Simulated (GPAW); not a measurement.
## In2S2 monolayer: work function by functional and basis

Wanted: work functions and dipole of In2S2 monolayer, with the cost of each level. Where a layer proves gapped, the work function hangs on where the smearing puts the Fermi level, and the band edges take its place.

Method: GPAW, PAW setups; layer in a repeated cell with vacuum, relaxation of atoms and in-plane cell, in the first sound run; inputs show where later runs differ, in GPAW 26.7.0.

### Step 1. The structure

The cell holds 4 atoms: 2 S and 2 In. Its edges and angles: a = 3.900 Å, b = 3.900 Å, c = 19.013 Å, α = 90.0°, β = 90.0°, γ = 120.0°. Vacuum lies along c.

Coordinates:

```cif
data_structure
_symmetry_space_group_name_H-M 'P 1'
_symmetry_Int_Tables_number 1
_cell_length_a 3.9000
_cell_length_b 3.9000
_cell_length_c 19.0126
_cell_angle_alpha 90.000
_cell_angle_beta 90.000
_cell_angle_gamma 120.000
_cell_volume 250.44
loop_
_atom_site_label
_atom_site_type_symbol
_atom_site_fract_x
_atom_site_fract_y
_atom_site_fract_z
_atom_site_occupancy
S1 S 0.33333 0.66667 0.36818 1
In2 In 0.00000 0.00000 0.42531 1
In3 In 0.00000 0.00000 0.57469 1
S4 S 0.33333 0.66667 0.63182 1
```

### Step 2. Relaxation

The atoms are relaxed first, since the surface dipole, and with it the work function, follows the positions of the outer layers.

The input, run.py:

```python
import json
import numpy as np
from ase import Atoms
from ase.filters import FrechetCellFilter
from ase.optimize import BFGS
from gpaw import GPAW, PW

slab = Atoms(
    ['S', 'In', 'In', 'S'],
    positions=[
        [-0.00000, 2.25167, 7.00000],
        [0.00000, 0.00000, 8.08628],
        [0.00000, 0.00000, 10.92628],
        [-0.00000, 2.25167, 12.01256]],
    cell=[[3.9, 0.0, 0.0], [-1.95, 3.3775, 0.0], [0.0, 0.0, 19.0126]],
    pbc=[True, True, True])

slab.calc = GPAW(mode=PW(600), xc='PBE', kpts={'size': (9, 9, 1), 'gamma': True},
                 occupations={'name': 'fermi-dirac', 'width': 0.05}, nbands='160%',
                 convergence={'density': 1e-05}, maxiter=200,
                 symmetry={'tolerance': 1e-3}, txt='slab.txt')
result = {}
# The in-plane cell is free; stress needs a cell that repeats along all three vectors
path = []
opt = BFGS(FrechetCellFilter(slab, mask=[1, 1, 0, 0, 0, 1]), maxstep=0.2)
opt.attach(lambda: path.append((slab.get_potential_energy(), slab.positions.tolist(), slab.get_forces().tolist())))
result['relaxed'] = bool(opt.run(fmax=0.02, steps=45))
result['path'] = path
result['cell'] = slab.cell.tolist()
print('in-plane lattice', slab.cell.cellpar().round(4)[[0, 1, 5]])
energy = slab.get_potential_energy()
fermi = slab.calc.get_fermi_level()
v = slab.calc.get_electrostatic_potential().mean((0, 1)) - fermi
n = slab.calc.get_pseudo_density().mean((0, 1))
L = slab.cell[2, 2]
z = np.arange(len(v)) * L / len(v)
low, high = slab.positions[:, 2].min(), slab.positions[:, 2].max()
below, above = np.interp([low - 4.8, high + 4.8], z, v)
slopes = [np.interp(x, z, np.gradient(v, z)) for x in (low - 4.8, high + 4.8)]
eps = np.array([[slab.calc.get_eigenvalues(k, s) for k in range(len(slab.calc.get_ibz_k_points()))]
                for s in range(slab.calc.get_number_of_spins())]) - fermi
top, bottom = eps[eps < 0].max(), eps[eps > 0].min()
dipole = slab.get_dipole_moment()[2]
print(f'energy {energy:.4f} eV, Fermi level {fermi:.4f} eV, dipole {dipole:.5f} e A')
print(f'potential 4.8 A off the faces, from the Fermi level: lower {below:.4f} eV, upper {above:.4f} eV')
print(f'slope of the potential there: lower {slopes[0]:.5f}, upper {slopes[1]:.5f} eV/A')
print(f'nearest levels on the mesh: {top:.4f} and {bottom:.4f} eV')
print('magnetic moment', round(slab.get_magnetic_moment(), 3))
result.update(energy=energy, fermi=fermi, dipole=dipole, below=below, above=above, slopes=slopes, edges=[top, bottom],
              z=z.tolist(), v=v.tolist(), n=n.tolist(), positions=slab.positions.tolist(),
              forces=slab.get_forces(apply_constraint=False).tolist(), moments=slab.get_magnetic_moments().tolist())
json.dump(result, open('result.json', 'w'))
```

Command:

```sh
OMP_NUM_THREADS=1 OPENBLAS_NUM_THREADS=1 python run.py
```

Log:

```text
Step          Energy          fmax
BFGS:    0      -15.850718        0.737527
BFGS:    1      -15.880320        0.509884
BFGS:    2      -15.910669        0.127226
BFGS:    3      -15.911604        0.125870
BFGS:    4      -15.917788        0.060752
BFGS:    5      -15.917999        0.056719
BFGS:    6      -15.918159        0.049137
BFGS:    7      -15.918406        0.049752
BFGS:    8      -15.918676        0.052083
BFGS:    9      -15.918819        0.026963
BFGS:   10      -15.918862        0.005900
in-plane lattice [  3.9117   3.9117 120.    ]
energy -15.9189 eV, Fermi level -1.1521 eV, dipole -0.00054 e A
potential 4.8 A off the faces, from the Fermi level: lower 5.4390 eV, upper 5.4406 eV
slope of the potential there: lower -0.00043, upper -0.00032 eV/A
nearest levels on the mesh: -0.9132 and 0.7759 eV
magnetic moment 0.0
```

The job ended after 7.7 min (1 thread of Arm Neoverse V2, shared host; peak memory 0.49 GiB).

This step gave:

- dipole along the normal: -5.39e-4 e·Å
- levels nearest the Fermi level on the mesh: -0.9132, 0.7759 eV from the Fermi level

The electrostatic potential energy of an electron (without an applied field's), less the Fermi level, planar mean by z:

| z (Å) | electrostatic potential energy of an electron (without an applied field's), less the Fermi level, planar mean (eV) |
| --- | --- |
| 0.0 | 5.44 |
| 0.5 | 5.44 |
| 1.0 | 5.44 |
| 1.5 | 5.44 |
| 2.0 | 5.44 |
| 2.5 | 5.44 |
| 3.0 | 5.44 |
| 3.5 | 5.44 |
| 4.0 | 5.43 |
| 4.5 | 5.42 |
| 5.0 | 5.34 |
| 5.5 | 4.99 |
| 6.0 | 3.33 |
| 6.5 | -3.49 |
| 7.0 | -12.3 |
| 7.5 | -7.90 |
| 8.0 | -13.4 |
| 8.5 | -7.65 |
| 9.0 | 0.157 |
| 9.5 | 2.22 |
| 10.0 | 0.261 |
| 10.5 | -7.38 |
| 11.0 | -13.5 |
| 11.5 | -7.96 |
| 12.0 | -12.2 |
| 12.5 | -3.76 |
| 13.0 | 3.25 |
| 13.5 | 4.97 |
| 14.0 | 5.34 |
| 14.5 | 5.42 |
| 15.0 | 5.44 |
| 15.5 | 5.44 |
| 16.0 | 5.44 |
| 16.5 | 5.44 |
| 17.0 | 5.44 |
| 17.5 | 5.44 |
| 18.0 | 5.44 |
| 18.5 | 5.44 |

Table of pseudo valence density, planar mean by z:

z (Å), pseudo valence density, planar mean (e/Å³) and a bar:
```
        3       0.00 
        4       0.00 
        5       0.01 
        6       0.11 ###
        7       0.32 ##########
        8       0.99 ##############################
        9       0.13 ####
       10       0.13 ####
       11       1.00 ##############################
       12       0.33 ##########
       13       0.11 ###
       14       0.01 
       15       0.00 
       16       0.00
```

The relaxation lowered the energy of the cell by 0.0681 eV (energies extrapolated to zero smearing; the optimiser's log prints free energies). The largest force left on a free atom is 0.0059 eV/Å.

### Step 3. The slab's potential

With the geometry fixed, the planar mean of the potential gives the vacuum level on each side.

This step: GPAW, PAW setups; slab in vacuum (GPAW 26.7.0).

The cell differs from the one that the last finished run ended in (c 19.013 → 19.177 Å).

Edit run.py of step 2 so:

```diff
@@ -3,4 +3,2 @@
 from ase import Atoms
-from ase.filters import FrechetCellFilter
-from ase.optimize import BFGS
 from gpaw import GPAW, PW
@@ -10,22 +8,15 @@
     positions=[
-        [-0.00000, 2.25167, 7.00000],
-        [0.00000, 0.00000, 8.08628],
-        [0.00000, 0.00000, 10.92628],
-        [-0.00000, 2.25167, 12.01256]],
-    cell=[[3.9, 0.0, 0.0], [-1.95, 3.3775, 0.0], [0.0, 0.0, 19.0126]],
-    pbc=[True, True, True])
+        [-0.00000, 2.25842, 7.00000],
+        [0.00000, -0.00000, 8.17841],
+        [-0.00000, 0.00000, 10.99807],
+        [-0.00000, 2.25842, 12.17648]],
+    cell=[[3.91168, -0.0, 0.0], [-1.95584, 3.38762, 0.0], [0.0, 0.0, 19.1765]],
+    pbc=[True, True, False])
 
-slab.calc = GPAW(mode=PW(600), xc='PBE', kpts={'size': (9, 9, 1), 'gamma': True},
+slab.calc = GPAW(mode=PW(400), xc='PBE', kpts={'size': (9, 9, 1), 'gamma': True},
                  occupations={'name': 'fermi-dirac', 'width': 0.05}, nbands='160%',
                  convergence={'density': 1e-05}, maxiter=200,
+                 poissonsolver={'dipolelayer': 'xy'},
                  symmetry={'tolerance': 1e-3}, txt='slab.txt')
 result = {}
-# The in-plane cell is free; stress needs a cell that repeats along all three vectors
-path = []
-opt = BFGS(FrechetCellFilter(slab, mask=[1, 1, 0, 0, 0, 1]), maxstep=0.2)
-opt.attach(lambda: path.append((slab.get_potential_energy(), slab.positions.tolist(), slab.get_forces().tolist())))
-result['relaxed'] = bool(opt.run(fmax=0.02, steps=45))
-result['path'] = path
-result['cell'] = slab.cell.tolist()
-print('in-plane lattice', slab.cell.cellpar().round(4)[[0, 1, 5]])
 energy = slab.get_potential_energy()
```

Log:

```text
energy -15.6065 eV, Fermi level -1.1910 eV, dipole -0.00035 e A
potential 4.8 A off the faces, from the Fermi level: lower 5.4416 eV, upper 5.4452 eV
slope of the potential there: lower -0.00015, upper 0.00015 eV/A
nearest levels on the mesh: -0.9111 and 0.7749 eV
magnetic moment 0.0
```

Run time: 26 s. Hardware: 1 thread; peak memory 0.22 GiB.

This step gave:

```
dipole along the normal                    : -3.53e-4 e·Å
levels nearest the Fermi level on the mesh : -0.9111, 0.7749 eV from the Fermi level
upper work function                        : 5.445 eV
lower work function                        : 5.442 eV
upper ionisation energy                    : 6.356 eV
```

Electrostatic potential energy of an electron (without an applied field's), less the Fermi level, planar mean against z:

| z (Å) | electrostatic potential energy of an electron (without an applied field's), less the Fermi level, planar mean (eV) |
| --- | --- |
| 0.0 | 5.44 |
| 0.5 | 5.44 |
| 1.0 | 5.44 |
| 1.5 | 5.44 |
| 2.0 | 5.44 |
| 2.5 | 5.44 |
| 3.0 | 5.44 |
| 3.5 | 5.44 |
| 4.0 | 5.44 |
| 4.5 | 5.42 |
| 5.0 | 5.37 |
| 5.5 | 5.09 |
| 6.0 | 3.79 |
| 6.5 | -1.71 |
| 7.0 | -12.3 |
| 7.5 | -7.92 |
| 8.0 | -12.7 |
| 8.5 | -9.39 |
| 9.0 | -0.664 |
| 9.5 | 2.15 |
| 10.0 | 0.893 |
| 10.5 | -5.70 |
| 11.0 | -13.6 |
| 11.5 | -8.47 |
| 12.0 | -11.4 |
| 12.5 | -5.84 |
| 13.0 | 2.65 |
| 13.5 | 4.84 |
| 14.0 | 5.31 |
| 14.5 | 5.42 |
| 15.0 | 5.44 |
| 15.5 | 5.44 |
| 16.0 | 5.44 |
| 16.5 | 5.45 |
| 17.0 | 5.45 |
| 17.5 | 5.45 |
| 18.0 | 5.45 |
| 18.5 | 5.45 |
| 19.0 | 5.44 |

The pseudo valence density, planar mean by z:

| z (Å) | pseudo valence density, planar mean (e/Å³) |
| --- | --- |
| 3 | 9.6e-6 |
| 4 | 1.9e-4 |
| 5 | 0.00409 |
| 6 | 0.0851 |
| 7 | 0.301 |
| 8 | 0.906 |
| 9 | 0.160 |
| 10 | 0.112 |
| 11 | 1.00 |
| 12 | 0.358 |
| 13 | 0.134 |
| 14 | 0.00704 |
| 15 | 3.3e-4 |
| 16 | 1.6e-5 |

The layer is gapped, so the Fermi level lies somewhere inside the gap, set by smearing and numerics, and these work functions are no property of the material; the band edges below the vacuum level are. The potential is flat to 1.5e-4 eV/Å where it is read, so the vacuum is wide enough.

### Step 4. OptPBE vdW: xc = "optPBE-vdW"

The same geometry under optPBE-vdW, to see how far the functional moves the levels against the vacuum (the van der Waals functionals take revPBE setups).

Edit run.py of step 3 so:

```diff
@@ -15,3 +15,3 @@
 
-slab.calc = GPAW(mode=PW(400), xc='PBE', kpts={'size': (9, 9, 1), 'gamma': True},
+slab.calc = GPAW(mode=PW(400), xc='optPBE-vdW', kpts={'size': (9, 9, 1), 'gamma': True},
                  occupations={'name': 'fermi-dirac', 'width': 0.05}, nbands='160%',
```

Log:

```text
energy -56.6039 eV, Fermi level -1.3434 eV, dipole -0.00035 e A
potential 4.8 A off the faces, from the Fermi level: lower 5.6713 eV, upper 5.6748 eV
slope of the potential there: lower -0.00018, upper 0.00018 eV/A
nearest levels on the mesh: -0.9104 and 0.7747 eV
magnetic moment 0.0
```

Run time: 31 s. Hardware: 1 thread; peak memory 0.4 GiB.

Numbers from this step:

```yaml
levels_nearest_the_fermi_level_on_the_mesh: -0.9104, 0.7747 eV from the Fermi level
upper_work_function: 5.675 eV
lower_work_function: 5.671 eV
upper_ionisation_energy: 6.585 eV
```

The electrostatic potential energy of an electron (without an applied field's), less the Fermi level, planar mean oscillates, so the rows of the table below give means over windows of 1 Å about each position, cut where the curve ends. Its maxima inside the range that stand out by 2 % of the span (Å: eV): 7.6: -7.77, 9.6: 2.18, 11.6: -7.77. Its minima: 7.0: -12.5, 8.2: -13.6, 11.0: -13.6, 12.1: -12.5.

The electrostatic potential energy of an electron (without an applied field's), less the Fermi level, planar mean by z; means over each step:

| z (Å) | electrostatic potential energy of an electron (without an applied field's), less the Fermi level, planar mean (eV) |
| --- | --- |
| 0 | 5.67 |
| 1 | 5.67 |
| 2 | 5.67 |
| 3 | 5.67 |
| 4 | 5.66 |
| 5 | 5.54 |
| 6 | 3.26 |
| 7 | -8.87 |
| 8 | -11.0 |
| 9 | -1.74 |
| 10 | -0.0430 |
| 11 | -10.9 |
| 12 | -9.62 |
| 13 | 1.69 |
| 14 | 5.46 |
| 15 | 5.66 |
| 16 | 5.67 |
| 17 | 5.67 |
| 18 | 5.67 |
| 19 | 5.67 |

Table of pseudo valence density, planar mean by z:

| z (Å) | pseudo valence density, planar mean (e/Å³) |
| --- | --- |
| 0.00 | 0 |
| 0.64 | 0 |
| 1.28 | 0 |
| 1.92 | 0 |
| 2.56 | 3.8e-6 |
| 3.20 | 2.4e-5 |
| 3.84 | 1.5e-4 |
| 4.47 | 9.1e-4 |
| 5.33 | 0.0111 |
| 5.97 | 0.0758 |
| 6.61 | 0.283 |
| 7.24 | 0.383 |
| 7.88 | 0.751 |
| 8.52 | 0.561 |
| 9.16 | 0.114 |
| 9.80 | 0.0873 |
| 10.44 | 0.293 |
| 11.08 | 1.04 |
| 11.72 | 0.440 |
| 12.36 | 0.294 |
| 13.00 | 0.135 |
| 13.64 | 0.0213 |
| 14.49 | 0.00168 |
| 15.13 | 2.7e-4 |
| 15.77 | 4.4e-5 |
| 16.41 | 7.2e-6 |
| 17.05 | 1.2e-6 |
| 17.68 | 0 |
| 18.32 | 0 |
| 18.96 | 0 |

Force by atom:

| atom | x (eV/Å) | y (eV/Å) | z (eV/Å) | size |
| --- | --- | --- | --- | --- |
| S1 | 0.000 | 0.000 | -0.212 | 0.212 |
| In2 | 0.000 | 0.000 | 0.092 | 0.092 |
| In3 | 0.000 | 0.000 | -0.092 | 0.092 |
| S4 | 0.000 | 0.000 | 0.212 | 0.212 |

The highest filled level lies 0.910 eV under the Fermi level, so the ionisation energy from the upper face is 5.675 + 0.910 = 6.585 eV, against 6.356 eV in the base run.

### Step 5. Self-consistent run: xc = "RPBE"

The same geometry under RPBE, to see how far the functional moves the levels against the vacuum.

Edit run.py of step 4 so:

```diff
@@ -15,3 +15,3 @@
 
-slab.calc = GPAW(mode=PW(400), xc='optPBE-vdW', kpts={'size': (9, 9, 1), 'gamma': True},
+slab.calc = GPAW(mode=PW(400), xc='RPBE', kpts={'size': (9, 9, 1), 'gamma': True},
                  occupations={'name': 'fermi-dirac', 'width': 0.05}, nbands='160%',
```

Log:

```text
energy -14.4204 eV, Fermi level -1.0586 eV, dipole -0.00035 e A
potential 4.8 A off the faces, from the Fermi level: lower 5.3256 eV, upper 5.3292 eV
slope of the potential there: lower -0.00015, upper 0.00015 eV/A
nearest levels on the mesh: -0.9576 and 0.8219 eV
magnetic moment 0.0
```

It took 26 s on 1 thread; peak memory 0.22 GiB.

This step gave:

* levels nearest the Fermi level on the mesh: -0.9576, 0.8219 eV from the Fermi level
* upper work function: 5.329 eV
* lower work function: 5.326 eV
* upper ionisation energy: 6.287 eV

The highest filled level lies 0.958 eV under the Fermi level, so the ionisation energy from the upper face is 5.329 + 0.958 = 6.287 eV, against 6.356 eV in the base run.

### Step 6. Self-consistent run: xc = "revPBE"

The same geometry under revPBE, to see how far the functional moves the levels against the vacuum.

Edit run.py of step 5 so:

```diff
@@ -15,3 +15,3 @@
 
-slab.calc = GPAW(mode=PW(400), xc='RPBE', kpts={'size': (9, 9, 1), 'gamma': True},
+slab.calc = GPAW(mode=PW(400), xc='revPBE', kpts={'size': (9, 9, 1), 'gamma': True},
                  occupations={'name': 'fermi-dirac', 'width': 0.05}, nbands='160%',
```

Log:

```text
energy -14.5764 eV, Fermi level -1.0720 eV, dipole -0.00035 e A
potential 4.8 A off the faces, from the Fermi level: lower 5.3238 eV, upper 5.3274 eV
slope of the potential there: lower -0.00015, upper 0.00015 eV/A
nearest levels on the mesh: -0.9495 and 0.8131 eV
magnetic moment 0.0
```

Elapsed: 26 s, on 1 thread; peak memory 0.22 GiB.

This step gave:

* levels nearest the Fermi level on the mesh: -0.9495, 0.8131 eV from the Fermi level
* upper work function: 5.327 eV
* lower work function: 5.324 eV
* upper ionisation energy: 6.277 eV

The electrostatic potential energy of an electron (without an applied field's), less the Fermi level, planar mean oscillates, so the rows of the table below give means over windows of 1 Å about each position, cut where the curve ends. Its maxima inside the range that stand out by 2 % of the span (Å: eV): 7.6: -7.92, 9.6: 2.07, 11.6: -7.92. Its minima: 7.0: -12.7, 8.2: -13.8, 11.0: -13.8, 12.1: -12.7.

Electrostatic potential energy of an electron (without an applied field's), less the Fermi level, planar mean against z; means over each step:

| z (Å) | electrostatic potential energy of an electron (without an applied field's), less the Fermi level, planar mean (eV) |
| --- | --- |
| 0 | 5.32 |
| 1 | 5.32 |
| 2 | 5.32 |
| 3 | 5.32 |
| 4 | 5.32 |
| 5 | 5.21 |
| 6 | 3.01 |
| 7 | -9.04 |
| 8 | -11.2 |
| 9 | -1.87 |
| 10 | -0.165 |
| 11 | -11.1 |
| 12 | -9.78 |
| 13 | 1.46 |
| 14 | 5.14 |
| 15 | 5.32 |
| 16 | 5.33 |
| 17 | 5.33 |
| 18 | 5.33 |
| 19 | 5.33 |

The highest filled level lies 0.949 eV under the Fermi level, so the ionisation energy from the upper face is 5.327 + 0.949 = 6.277 eV, against 6.356 eV in the base run.

### Step 7. Self-consistent run: xc = "LDA"

The same geometry under LDA, to see how far the functional moves the levels against the vacuum.

Edit run.py of step 6 so:

```diff
@@ -15,3 +15,3 @@
 
-slab.calc = GPAW(mode=PW(400), xc='revPBE', kpts={'size': (9, 9, 1), 'gamma': True},
+slab.calc = GPAW(mode=PW(400), xc='LDA', kpts={'size': (9, 9, 1), 'gamma': True},
                  occupations={'name': 'fermi-dirac', 'width': 0.05}, nbands='160%',
```

Log:

```text
energy -17.8256 eV, Fermi level -1.5014 eV, dipole -0.00035 e A
potential 4.8 A off the faces, from the Fermi level: lower 5.7191 eV, upper 5.7227 eV
slope of the potential there: lower -0.00014, upper 0.00014 eV/A
nearest levels on the mesh: -0.8211 and 0.6861 eV
magnetic moment 0.0
```

It took 25 s on 1 thread; peak memory 0.21 GiB.

This step gave:

* levels nearest the Fermi level on the mesh: -0.8211, 0.6861 eV from the Fermi level
* upper work function: 5.723 eV
* lower work function: 5.719 eV
* upper ionisation energy: 6.544 eV

Electrostatic potential energy of an electron (without an applied field's), less the Fermi level, planar mean against z:

| z (Å) | electrostatic potential energy of an electron (without an applied field's), less the Fermi level, planar mean (eV) |
| --- | --- |
| 0.0 | 5.72 |
| 0.5 | 5.72 |
| 1.0 | 5.72 |
| 1.5 | 5.72 |
| 2.0 | 5.72 |
| 2.5 | 5.72 |
| 3.0 | 5.72 |
| 3.5 | 5.72 |
| 4.0 | 5.72 |
| 4.5 | 5.70 |
| 5.0 | 5.64 |
| 5.5 | 5.37 |
| 6.0 | 4.06 |
| 6.5 | -1.44 |
| 7.0 | -12.0 |
| 7.5 | -7.56 |
| 8.0 | -12.3 |
| 8.5 | -8.97 |
| 9.0 | -0.200 |
| 9.5 | 2.60 |
| 10.0 | 1.35 |
| 10.5 | -5.25 |
| 11.0 | -13.3 |
| 11.5 | -8.11 |
| 12.0 | -11.1 |
| 12.5 | -5.55 |
| 13.0 | 2.91 |
| 13.5 | 5.11 |
| 14.0 | 5.59 |
| 14.5 | 5.70 |
| 15.0 | 5.72 |
| 15.5 | 5.72 |
| 16.0 | 5.72 |
| 16.5 | 5.72 |
| 17.0 | 5.72 |
| 17.5 | 5.72 |
| 18.0 | 5.72 |
| 18.5 | 5.72 |
| 19.0 | 5.72 |

The highest filled level lies 0.821 eV under the Fermi level, so the ionisation energy from the upper face is 5.723 + 0.821 = 6.544 eV, against 6.356 eV in the base run.

### Step 8. Self-consistent run: xc = "vdW-DF2"

The same geometry under vdW-DF2, to see how far the functional moves the levels against the vacuum (the van der Waals functionals take revPBE setups).

Edit run.py of step 7 so:

```diff
@@ -15,3 +15,3 @@
 
-slab.calc = GPAW(mode=PW(400), xc='LDA', kpts={'size': (9, 9, 1), 'gamma': True},
+slab.calc = GPAW(mode=PW(400), xc='vdW-DF2', kpts={'size': (9, 9, 1), 'gamma': True},
                  occupations={'name': 'fermi-dirac', 'width': 0.05}, nbands='160%',
```

Log:

```text
energy -264.2143 eV, Fermi level -1.4995 eV, dipole -0.00035 e A
potential 4.8 A off the faces, from the Fermi level: lower 5.8893 eV, upper 5.8929 eV
slope of the potential there: lower -0.00023, upper 0.00023 eV/A
nearest levels on the mesh: -0.8520 and 0.7180 eV
magnetic moment 0.0
```

Run time: 31 s. Hardware: 1 thread; peak memory 0.4 GiB.

This step gave:

```yaml
levels_nearest_the_fermi_level_on_the_mesh: -0.8520, 0.7180 eV from the Fermi level
upper_work_function: 5.893 eV
lower_work_function: 5.889 eV
upper_ionisation_energy: 6.745 eV
```

The highest filled level lies 0.852 eV under the Fermi level, so the ionisation energy from the upper face is 5.893 + 0.852 = 6.745 eV, against 6.356 eV in the base run.

(Continued in part 2 of 2.)

[Logs are printed without paths, hosts, clocks, repeated set-up lines and the standing remarks that a program may print on its own settings, such as how far it seeks lower states.]

[Hosts, paths, dates, database ids (printed as entryN), source tags and the programs' standing remarks are cut or masked in the printed files.]
